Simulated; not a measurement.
# TiCo: valence-band photoemission, part 2 of 3

What would valence photoemission of TiCo look like, and what sets its shape?

DFT, PBEsol, plane-wave PAW, default files, scalar-relativistic (the session's first sound run).

So far: The starting structure; Self-consistent run, DOS and bands.

### Step 2. Self-consistent run, DOS and bands (continued)

Window up to 9.3 eV. Shell moments, by row:

```
element  shell  occupied states an atom  centre of occupied part (eV)  rms width of occupied part (eV)  centre up to the window's top (eV)  rms width up to the window's top (eV)
     Co     4s                    0.873                        -4.899                            5.249                              0.6782                                  7.016
     Co    4p*                   0.1971                        -1.923                            2.116                               4.643                                  3.961
     Co     3d                    7.906                        -2.291                             1.42                               -1.57                                  2.002
     Ti     4s                   0.9233                        -4.398                            3.537                              0.2321                                  5.898
     Ti     3p                    5.943                         -33.2                           0.1036                               -33.2                                 0.1036
     Ti    4p*                   0.2292                        -2.093                            1.377                               4.432                                  4.056
     Ti     3d                     2.91                        -2.398                            2.089                              0.6723                                  2.615
```

The broadened DOS, unweighted empty DOS by E, zero at the Fermi level; read off at these points:

```
E (eV)  broadened DOS, unweighted empty DOS (states/eV/cell)
 -0.93                                                1.8e-5
 -0.62                                               0.00409
 -0.23                                                 0.380
 -0.03                                                  1.31
  0.07                                                  1.97
  0.38                                                  3.50
  0.57                                                  3.65
  0.78                                                  3.54
  1.07                                                  3.32
  1.38                                                  2.60
  1.77                                                  1.78
  2.08                                                  2.18
  2.38                                                  3.44
  2.48                                                  3.48
  2.77                                                  2.06
  3.08                                                 0.835
  3.38                                                 0.497
  3.77                                                 0.789
  4.08                                                  1.02
  4.47                                                 0.828
  4.78                                                 0.712
  5.08                                                 0.632
  5.47                                                 0.545
  5.78                                                 0.487
  6.08                                                 0.433
  6.47                                                 0.364
  6.78                                                 0.315
  7.08                                                 0.260
  7.47                                                 0.223
  7.78                                                 0.271
  8.07                                                 0.499
  8.47                                                  1.17
  8.78                                                  1.21
```

The spectra weight each projected shell by its atomic cross section (Dirac–Hartree–Slater) and angular factor, for linear light with the analyser at 0° from the polarisation. Broadening, on top of any smearing of the DOS itself: a Gaussian of 0.15 eV and a Lorentzian of 0.1 eV plus 0 times the binding energy (full widths), Fermi edge at 77 K. Curves are cut 10 eV under the photon energy, above any shell that the free atom's threshold puts out of reach, or at the lower edge of the window: 11.2 eV at 21.2 eV, 34.9 eV at 150 eV, 34.9 eV at 1486.7 eV and 34.9 eV at 8047.8 eV. A star in tables and legends marks shells that hold the states left over by the projection (1.9 % of the filled ones), a stand-in for orbitals that the files don't project on. Dipole terms alone, which is rough above 3 keV; no background, satellites or final-state effects.

Share of each shell in the spectrum's area (%), by photon energy:

```
shell  21.2 eV  150 eV  1486.7 eV  8047.8 eV
Co 4s      0.8     0.4        2.5       16.5
Co 3d     32.9    64.3       21.8        4.8
Ti 4s      1.7     0.3        1.8        9.6
Ti 3p      0.0    24.5       72.5       68.6
Ti 3d     64.0    10.4        1.3        0.2
```

At this lattice the functional leaves a pressure of -7.7 GPa, which narrows the bands against the functional's own equilibrium. At the Fermi level the DOS is 2.00 states/eV a cell, and on the broadened curves Ti 3d holds 49 % of the total there.

### Step 3. With LDA

This step: DFT, LDA, plane-wave PAW, default files, scalar-relativistic.

The run is repeated with LDA on the same cell, to see how much the levels hang on the functional.

input.yaml

```yaml
crystal:
  lattice:
    - [2.98611099, 0.0, 0.0]
    - [0.0, 2.98611099, 0.0]
    - [0.0, 0.0, 2.98611099]
  atoms:
    - { symbol: Co, position: [0.5, 0.5, 0.5], spin: 2.0 }
    - { symbol: Ti, position: [0.0, 0.0, 0.0], spin: 1.0 }
magnetization:
  spin_polarized: true
kpoints:
  mp_grid: { grid: [14, 14, 14] }
  band_path:
    path:
      - [[0.0, 0.0, 0.0], [0.0, 0.5, 0.0], [0.5, 0.5, 0.0], [0.0, 0.0, 0.0], [0.5, 0.5, 0.5], [0.0, 0.5, 0.0]]
      - [[0.5, 0.5, 0.5], [0.5, 0.5, 0.0]]
    npoints: 15
scf:
  occupations: { method: fermi_dirac, width: 0.05 }
  n_extra_bands: 8
hamiltonian:
  xc: lda
  pseudopotentials: { kind: paw }
output:
  forces: true
  stress: true
  dos:
    projected: true
    de: 0.05
    e_range: [-36, 12]
    nscf_kmesh: { grid: [22, 22, 22] }
  fatbands: true
```

The run is started by

```bash
$ dft run input.yaml --threads 2 --pin off --max-ram 4096MiB --backend cpu --events-out ev --progress --plain --runs-dir out
```

Numbers of over 12 decimals in the logs are rounded to 6 here.

The program printed:

```text
[...]
Crystal: 2 atoms, lattice volume = 26.627 Å³
Basis set: ecut = 420 eV, 485 PW (Γ)
Bands: 23, of which v1, the nominal top of the filled ones, is band 15 counted from 1 (14 counted from 0)
Symmetry: 48 space group operations
[...]
k-points: 120 of 2744
[...]
Starting moments: Σ|m| = 3 μB on 2 of 2 sites
[...]
SCF iter   1: F=—  HF=-7514.424181 eV  |F-HF|=—  |Δ(HF+E_count)|=         —  Δρ=1.43e-1 (↑1.43e-1 ↓5.59e-2)  dr2=2.48e0  dr2_m=2.05e0  M=0.950 μB ∫|m|=1.117 μB  β_m=0.30  ethr=3.10e-3  ⟨swp⟩=4.5  Hψ=20779  notcnv=0  defer=4
[...]
SCF iter  13: F=-7513.866469 eV  HF=-7513.866469 eV  |F-HF|=4.98e-10  |Δ(HF+E_count)|=  4.16e-10  Δρ=1.32e-6 (↑2.97e-7 ↓1.32e-6)  dr2=5.79e-10  dr2_m=8.81e-11  M=0.405 μB ∫|m|=0.475 μB  ethr=1.00e-12  ⟨swp⟩=5.9  Hψ=20268  notcnv=0
SCF 1 converged in 13 iterations: F = -7513.866469 eV  dr2 = 5.79e-10
[...]
NSCF: frozen V_eff on 92 k-points
[...]
SCF converged after 13 iterations
Magnetization: 0.4048 μB (14.7024 up, 14.2976 down)
Absolute magnetization: 0.4769 μB (∫|ρ↑−ρ↓|, with the PAW one-centre terms)
[...]
Per-site moments (μB) at R_I (Å): [(0.435449, 1.066745), (-0.011625, 1.066745)]
Free energy (F): -7513.866469 eV
[...]
Internal energy: -7513.846048 eV  (E = F + TS)
E sigma→0 (E₀):  -7513.856258 eV
Entropy (-TS):   -0.020421 eV (-10.211 meV/atom)
Fermi energy:    16.252030 eV
[...]
--- Stress (GPa, compression-positive) ---
      -14.821711       0.000000       0.000000
        0.000000     -14.821711       0.000000
        0.000000       0.000000     -14.821711
  P = ⅓ Tr σ = -14.8217 GPa (-148.217 kbar)
--- Band table (eV; the first three rows and the last of 240) ---
  k-point 0 ↑: bands = [... 11 lower, 14.6542, 14.6542, 14.6542, 16.9053, 16.9053, 18.9538, 18.9538, 18.9538, ... 4 higher]
  k-point 1 ↑: bands = [... 11 lower, 14.6471, 14.6471, 14.6721, 16.8557, 16.9252, 18.8127, 18.8127, 18.9316, ... 4 higher]
  k-point 2 ↑: bands = [... 11 lower, 14.6285, 14.6285, 14.7233, 16.7103, 16.9715, 18.4541, 18.4541, 18.8685, ... 4 higher]
  k-point 119 ↓: bands = [... 11 lower, 14.1685, 14.1685, 14.1685, 15.9298, 15.9298, 19.3583, 19.3583, 23.2488, ... 4 higher]
```

Wall time 20 s (2 threads of AMD EPYC 7R43, shared host); peak memory 0.49 GiB.

This step gave:

| Item | Value |
| --- | --- |
| free energy | -7513.8665 eV |
| energy at zero smearing | -7513.8563 eV |
| smearing term TS | 0.02042 eV |
| Fermi energy | 16.25 eV |
| magnetization | 0.4048 μB |
| absolute magnetization | 0.4769 μB |
| site moments | 0.4354, -0.01162 μB |
| pressure | -14.82 GPa |
| share of occupied states in no projected shell | 0.0175 of the occupied states in the window |
| DOS at the Fermi level | 2.907 states/eV/cell |

The electronic bands at the labelled points (eV, zero at the Fermi level; # counts the bands kept):

```
          point  up #6  up #7  up #8  up #9  down #5  down #6  down #7  down #8
              Γ  -1.60   0.65   0.65   2.70    -1.31    -1.31     0.87     0.87
0.47 of the way  -1.43   0.15   0.74   1.63    -1.36    -1.13     0.32     0.98
              X  -1.19  -0.78  -0.15   0.63    -1.37    -0.86    -0.81     0.30
0.53 of the way  -1.15  -0.49   0.51   1.23    -1.76    -1.06    -0.07     0.58
              M  -0.39   0.68   0.68   1.17    -0.35     0.02     0.70     0.70
0.47 of the way  -1.59   0.33   0.67   0.76    -1.58    -1.29     0.52     0.70
              Γ  -1.60   0.65   0.65   2.70    -1.31    -1.31     0.87     0.87
0.47 of the way  -2.12   0.64   0.64   1.57    -1.93    -1.88     0.84     0.84
              R  -2.10  -0.88  -0.88   3.12    -2.08    -2.08    -0.32    -0.32
0.47 of the way  -1.44  -0.55   0.14   1.38    -1.93    -1.41    -0.08     0.39
              X  -1.19  -0.78  -0.15   0.63    -1.37    -0.86    -0.81     0.30
      jump to R  -2.10  -0.88  -0.88   3.12    -2.08    -2.08    -0.32    -0.32
0.53 of the way  -0.91  -0.89  -0.43   1.80    -0.86    -0.86    -0.34     0.00
              M  -0.39   0.68   0.68   1.17    -0.35     0.02     0.70     0.70
```

Of the projections kept (Co s, Co d, Ti s, Ti d, not projected), the largest for each band there; the rest of the weight can lie on other orbitals:

```
point      up #6               up #7               up #8      up #9    down #5    down #6             down #7             down #8
    Γ  Co d 0.89           Ti d 0.65           Ti d 0.65  Ti d 0.89  Co d 0.87  Co d 0.87           Ti d 0.60           Ti d 0.60
    X  Co d 1.00           Ti d 1.00           Co d 0.68  Ti d 0.98  Co d 0.99  Co d 1.00           Ti d 1.00           Co d 0.72
    M  Co d 0.65  not projected 1.00  not projected 1.00  Ti d 0.71  Co d 1.00  Co d 0.70  not projected 1.00  not projected 1.00
    Γ  Co d 0.89           Ti d 0.65           Ti d 0.65  Ti d 0.89  Co d 0.87  Co d 0.87           Ti d 0.60           Ti d 0.60
    R  Ti d 0.94           Co d 1.00           Co d 1.00  Ti d 1.00  Ti d 0.94  Ti d 0.94           Co d 1.00           Co d 1.00
    X  Co d 1.00           Ti d 1.00           Co d 0.68  Ti d 0.98  Co d 0.99  Co d 1.00           Ti d 1.00           Co d 0.72
```

Maxima picked by a test of local sharpness, so broad peaks and shoulders can be missing; peaks within 0.45 eV of a curve's cut are left out. Valence peaks, by row:

```
photon energy (eV)  binding energy (eV)  height (% of the maximum within 13 eV)  main shell  its share (%)
              21.2                 3.15                                   66.52       Ti 3d          70.61
              21.2                    2                                     100       Ti 3d          57.06
              21.2                 0.25                                   32.95       Ti 3d          75.04
               100                 33.1                                    44.5       Ti 3p          98.83
               100                 1.95                                     100       Co 3d          85.57
               100                  0.3                                   22.15       Co 3d          71.68
              1487                 33.1                                   799.6       Ti 3p          99.82
              1487                  1.9                                     100       Co 3d          92.32
              1487                  0.3                                   20.82       Co 3d          82.22
              5415                 33.1                                    1681       Ti 3p          99.45
              5415                  4.2                                     100       Co 4s          74.05
              5415                  3.4                                   88.45       Ti 4s          37.23
              5415                 1.75                                   95.58       Co 3d           62.9
              5415                 0.35                                   28.54       Co 3d          40.12
```

Spectra as before, but with a recipe of its own (widths, and in some runs the light), which changes peak heights and what is resolved: Gaussian 0.6 eV, Lorentzian 0.1 eV plus 0 times the binding energy, linear light, analyser at 0°, Fermi edge at 20 K; some photon energies differ too.

The two runs compared:

```
                               quantity  this run  base run  difference
DOS at the Fermi level (states/eV/cell)    2.9073    1.9959       0.911
```

### Step 4. Antiparallel moments

This step: DFT, PBEsol, plane-wave PAW, default files, scalar-relativistic.

The spectrum can hang on the magnetic order, so an antiparallel start is tried.

input.yaml: that of step 3 with these lines changed.

```diff
@@ -7,3 +7,3 @@
     - { symbol: Co, position: [0.5, 0.5, 0.5], spin: 2.0 }
-    - { symbol: Ti, position: [0.0, 0.0, 0.0], spin: 1.0 }
+    - { symbol: Ti, position: [0.0, 0.0, 0.0], spin: -1.0 }
 magnetization:
@@ -21,3 +21,3 @@
 hamiltonian:
-  xc: lda
+  xc: pbesol
   pseudopotentials: { kind: paw }
```

The program printed:

```text
[...]
Crystal: 2 atoms, lattice volume = 26.627 Å³
Basis set: ecut = 420 eV, 485 PW (Γ), exchange–correlation on 40×40×40 points (8 copies of the dense FFT grid, shifted against one another)
Bands: 23, of which v1, the nominal top of the filled ones, is band 15 counted from 1 (14 counted from 0)
Symmetry: 48 space group operations
[...]
k-points: 120 of 2744
[...]
Starting moments: Σ|m| = 3 μB on 2 of 2 sites
[...]
SCF iter   1: F=—  HF=-7568.291501 eV  |F-HF|=—  |Δ(HF+E_count)|=         —  Δρ=1.05e-1 (↑1.05e-1 ↓7.66e-2)  dr2=2.55e0  dr2_m=1.21e0  M=0.937 μB ∫|m|=1.467 μB  β_m=0.30  ethr=3.10e-3  ⟨swp⟩=4.2  Hψ=20706  notcnv=0  defer=4
[...]
SCF iter  13: F=-7567.689568 eV  HF=-7567.689568 eV  |F-HF|=1.24e-8  |Δ(HF+E_count)|=  3.82e-10  Δρ=5.60e-6 (↑2.29e-6 ↓5.60e-6)  dr2=1.40e-8  dr2_m=7.39e-10  M=0.805 μB ∫|m|=0.967 μB  ethr=6.91e-12  ⟨swp⟩=6.1  Hψ=19180  notcnv=0
SCF 1 converged in 13 iterations: F = -7567.689568 eV  dr2 = 1.40e-8
[...]
SCF converged after 13 iterations
Magnetization: 0.8047 μB (14.9024 up, 14.0976 down)
Absolute magnetization: 0.9730 μB (∫|ρ↑−ρ↓|, with the PAW one-centre terms)
[...]
Per-site moments (μB) at R_I (Å): [(0.877734, 1.066745), (-0.021686, 1.066745)]
Free energy (F): -7567.689568 eV
[...]
Internal energy: -7567.671182 eV  (E = F + TS)
E sigma→0 (E₀):  -7567.680375 eV
Entropy (-TS):   -0.018386 eV (-9.193 meV/atom)
Fermi energy:    16.493669 eV
[...]
--- Stress (GPa, compression-positive) ---
       -7.674501       0.000000       0.000000
        0.000000      -7.674501       0.000000
        0.000000      -0.000000      -7.674501
  P = ⅓ Tr σ = -7.6745 GPa (-76.745 kbar)
--- Band table (eV; the first three rows and the last of 240) ---
  k-point 0 ↑: bands = [... 11 lower, 14.6609, 14.6609, 14.6609, 17.0128, 17.0128, 19.2076, 19.2076, 19.2076, ... 4 higher]
  k-point 1 ↑: bands = [... 11 lower, 14.6531, 14.6531, 14.6773, 16.9675, 17.0311, 19.0663, 19.0663, 19.1871, ... 4 higher]
  k-point 2 ↑: bands = [... 11 lower, 14.6325, 14.6325, 14.7241, 16.8352, 17.0704, 18.7081, 18.7081, 19.1289, ... 4 higher]
  k-point 119 ↓: bands = [... 11 lower, 14.3856, 14.3856, 14.3856, 16.4441, 16.4441, 19.6619, 19.6619, 23.5612, ... 4 higher]
```

The job ended after 20 s (2 threads; peak memory 0.49 GiB).

This step gave:

| Property | Result |
| --- | --- |
| free energy | -7567.6896 eV |
| energy at zero smearing | -7567.6804 eV |
| smearing term TS | 0.01839 eV |
| Fermi energy | 16.49 eV |
| magnetization | 0.8047 μB |
| absolute magnetization | 0.9730 μB |
| site moments | 0.8777, -0.02169 μB |
| pressure | -7.675 GPa |
| share of occupied states in no projected shell | 0.019 of the occupied states in the window |
| DOS at the Fermi level | 1.996 states/eV/cell |

The electronic bands at the labelled points (eV, zero at the Fermi level; # counts the bands kept):

```
          point  up #7  up #8  up #9  up #10  down #5  down #6  down #7  down #8
              Γ   0.52   0.52   2.71    2.71    -1.28    -1.28     1.01     1.01
0.47 of the way   0.07   0.57   1.64    1.64    -1.34    -1.10     0.43     1.13
              X  -0.72  -0.54   0.67    0.67    -1.36    -0.83    -0.80     0.51
0.53 of the way  -0.86   0.50   1.12    1.79    -1.62    -1.11     0.15     0.61
              M   0.57   0.57   1.12    2.50    -0.08     0.23     0.57     0.57
0.47 of the way   0.21   0.62   0.68    1.49    -1.53    -1.27     0.63     0.74
              Γ   0.52   0.52   2.71    2.71    -1.28    -1.28     1.01     1.01
0.47 of the way   0.51   0.51   1.56    1.56    -1.91    -1.87     0.96     0.96
              R  -1.36  -1.36   3.22    3.22    -2.11    -2.11    -0.05    -0.05
0.47 of the way  -0.94  -0.03   1.40    2.44    -1.92    -1.45     0.15     0.54
              X  -0.72  -0.54   0.67    0.67    -1.36    -0.83    -0.80     0.51
      jump to R  -1.36  -1.36   3.22    3.22    -2.11    -2.11    -0.05    -0.05
0.53 of the way  -0.99  -0.77   1.80    3.17    -0.91    -0.91    -0.07     0.22
              M   0.57   0.57   1.12    2.50    -0.08     0.23     0.57     0.57
```

Of the projections kept (Co s, Co d, Ti s, Ti d, not projected), the largest for each band there; the rest of the weight can lie on other orbitals:

```
point               up #7               up #8      up #9     up #10    down #5    down #6             down #7             down #8
    Γ           Ti d 0.70           Ti d 0.70  Ti d 0.90  Ti d 0.90  Co d 0.87  Co d 0.87           Ti d 0.57           Ti d 0.57
    X           Ti d 0.99           Co d 0.64  Ti d 0.98  Ti d 0.98  Co d 0.99  Co d 1.00           Ti d 0.99           Co d 0.74
    M  not projected 1.00  not projected 1.00  Ti d 0.72  Ti d 0.79  Co d 1.00  Co d 0.72  not projected 1.00  not projected 1.00
    Γ           Ti d 0.70           Ti d 0.70  Ti d 0.90  Ti d 0.90  Co d 0.87  Co d 0.87           Ti d 0.57           Ti d 0.57
    R           Co d 1.00           Co d 1.00  Ti d 1.00  Ti d 1.00  Ti d 0.94  Ti d 0.94           Co d 1.00           Co d 1.00
    X           Ti d 0.99           Co d 0.64  Ti d 0.98  Ti d 0.98  Co d 0.99  Co d 1.00           Ti d 0.99           Co d 0.74
```

The two runs compared:

```
                               quantity  this run  base run  difference
DOS at the Fermi level (states/eV/cell)     1.996    1.9959      1.0e-4
```

No antiparallel state was reached: this cell holds a single atom with a sizeable moment, so it can't carry such an order.

[end of part 2 of 3]

[Logs are printed without paths, hosts, clocks, repeated set-up lines and the standing remarks that a program may print on its own settings, such as how far it seeks lower states.]

[Hosts, paths, dates, database ids (printed as entryN), source tags and the programs' standing remarks are cut or masked in the printed files.]

[Maps of the electrostatic potential energy from the program leave out the sawtooth potential of an applied field or a dipole correction, so their vacuum need not be flat; work functions include it.]

[Peak lists hold at most the 14 tallest peaks of each spectrum; further lines can be left out.]
